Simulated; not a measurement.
# Calculated records

```
The 2H-MoSSe monolayer between two gates
1.0
     3.21717    0.00000    0.00000
    -1.60858    2.78615    0.00000
     0.00000    0.00000   36.64295
Se Mo S
1 1 1
Direct
  0.33333 0.66667 0.45575
  0.00000 0.00000 0.50240
  0.33333 0.66667 0.54425
# method: plane-wave DFT, PBE-D3(BJ), built-in PAW (and 2 further levels or steps)
# program: unnamed code
# settings of one run: cutoff 420 eV, 54×54×1 k-mesh, Fermi-Dirac occupations, smearing width 0.02585 eV, 1 layers, stack 2H-MoSSe monolayer, gates two, alike, added electrons 0, distance from the layer to a gate 4 Å
# cost: 10 runs, 24 min in all on 4 threads of Arm Neoverse V1, shared host (the runs of this entry)
# notes: Spin-orbit coupling is left out, which matters for the bands of elements this heavy.
# gap with uncharged gates: 1.67 eV
# gate voltage at 6×10¹³ holes per cm²: -2.50 V
# Fermi level shift at 6×10¹³ holes per cm²: -0.87 eV
# gate voltage at 6×10¹³ electrons per cm²: +2.48 V
# Fermi level shift at 6×10¹³ electrons per cm²: +0.86 eV
# total capacitance near 4×10¹³ holes per cm²: 5.77 µF/cm²
# mean quantum capacitance near 0.25×10¹³ holes per cm²: 1.00 µF/cm²
```

[Logs are printed without paths, hosts, clocks, repeated set-up lines and the standing remarks that a program may print on its own settings, such as how far it seeks lower states.]

[Hosts, paths, dates, database ids (printed as entryN), source tags and the programs' standing remarks are cut or masked in the printed files.]

[Maps of the electrostatic potential energy from the program leave out the sawtooth potential of an applied field or a dipole correction, so their vacuum need not be flat; planar profiles and work functions include it.]
